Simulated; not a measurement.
**BaH2 (model cell, started as rutile): from the cell to its phonons**

Aim: the phonons of BaH2 (model cell, started as rutile) at a cell relaxed beforehand at this level.

Method: DFT PBEsol, scalar-relativistic, plane waves, PAW.

The structure was built from a prototype and need not be the compound's stable phase.

### Step 1. Starting point

Symmetry: P4_2/mnm, No. 136, tetragonal system. Conventional cell: a = 5.768 Å, b = 5.768 Å, c = 4.349 Å, α = 90.00°, β = 90.00°, γ = 90.00°. Ba has 6 H at 2.60 to 2.63 Å nearest. H has 3 Ba at 2.60 to 2.63 Å nearest. Farther neighbours are not listed.

### Step 2. The dispersion

The cell comes from relaxations at this level that are not shown. The mesh has a single point along some directions, so zone-edge points there are not solved. Linear response on a 1×1×2 q mesh gives force constants as far as a supercell of that size would.

input.yaml

```yaml
crystal:
  lattice:
    - [5.7680838201, 0.0, 0.0]
    - [0.0, 5.7680838201, 0.0]
    - [0.0, 0.0, 4.3488321063]
  atoms:
    - { symbol: Ba, position: [0.0, 0.0, 0.0] }
    - { symbol: Ba, position: [0.5, 0.5, 0.5] }
    - { symbol: H, position: [0.318651767, 0.318651767, 0.0] }
    - { symbol: H, position: [0.681348233, 0.681348233, 0.0] }
    - { symbol: H, position: [0.818651767, 0.181348233, 0.5] }
    - { symbol: H, position: [0.181348233, 0.818651767, 0.5] }
kpoints:
  mp_grid: { grid: [4, 4, 6] }
hamiltonian:
  xc: pbesol
scf:
  occupations: { method: fixed }
output:
  eigenvalues: true
phonons:
  method: dfpt
  dielectric: true
  rigid_motions: translations
  raman: true
  qmesh: [1, 1, 2]
  temperatures: { t_max: 1000, t_step: 50 }
  qpath:
    path:
      - [[0.0, 0.0, 0.0], [0.0, 0.5, 0.0], [0.5, 0.5, 0.0], [0.0, 0.0, 0.0], [0.0, 0.0, 0.5], [0.0, 0.5, 0.5], [0.5, 0.5, 0.5], [0.0, 0.0, 0.5]]
      - [[0.0, 0.5, 0.0], [0.0, 0.5, 0.5]]
      - [[0.5, 0.5, 0.0], [0.5, 0.5, 0.5]]
    npoints: 10
```

Run with:

```console
> dft run input.yaml --threads 8 --pin off --max-ram 14336MiB --backend cpu --events-out ev --progress --plain --runs-dir out
```

Before running: what should come out for the highest optical mode at the zone centre and top of the zone-centre spectrum with the field?

With one main axis (tetragonal system), two principal values must be equal and the third, along that axis, is free. Modes are clearly imaginary (beyond 10i cm⁻¹) at 2 of the 2 irreducible wavevectors, most at Γ (187.3i cm⁻¹), so this structure is not a minimum of the energy. Without the field, the optical modes at Γ span -187 to 1029 cm⁻¹ (negative means imaginary).

| Quantity | Value |
| --- | --- |
| volume per atom | 24.1 Å³ |
| gap on the k-mesh | 1.66 eV |
| highest optical mode at the zone centre (no LO-TO term) | 1029 cm⁻¹ |
| top of the zone-centre spectrum with the field | 1029 cm⁻¹ |
| lowest optical zone-centre mode | -187 cm⁻¹ |
| mean high-frequency dielectric constant | 3.51 |
| largest Born charge (third of the trace) | 2.22 e |
| lowest mode on the q mesh (acoustic modes at Γ apart) | -187 cm⁻¹ |
| imaginary modes on the 1×1×2 q mesh | yes |

The macroscopic field leaves the top of the zone-centre spectrum where it is. Among the real modes, the strongest infrared line is at 618 cm⁻¹. Averaged over orientations, the strongest Raman line at 532 nm and 300 K is at 782 cm⁻¹. The tensors are the static, non-resonant ones, while 532 nm light (2.33 eV) lies above the computed gap. With the field response the log warns that the k mesh is coarse for the force constants too, so the frequencies may not be converged. The q mesh is too sparse to interpolate, so only the solved wavevectors are given. The program warns that the interpolation holds no quadrupole term, so branches close to Γ can be off in this crystal. Spin-orbit coupling is left out, which can matter for the heavy elements here. The starting cell was built on a prototype and not taken from a measurement, so the phase need not exist. These are harmonic frequencies at zero temperature: anharmonic shifts, linewidths and thermal expansion are left out.

Measured cost: 64 s on 8 threads of Arm Neoverse V2, shared host (DFPT phonons and Raman tensors, PBEsol, BaH2, 6 atoms, k-mesh 4×4×6, cutoff 420 eV, q-mesh 1×1×2).

[Logs are printed without paths, hosts, clocks, repeated set-up lines and the standing remarks that a program may print on its own settings, such as how far it seeks lower states.]

[Hosts, paths, dates, database ids (printed as entryN), source tags and the programs' standing remarks are cut or masked in the printed files.]
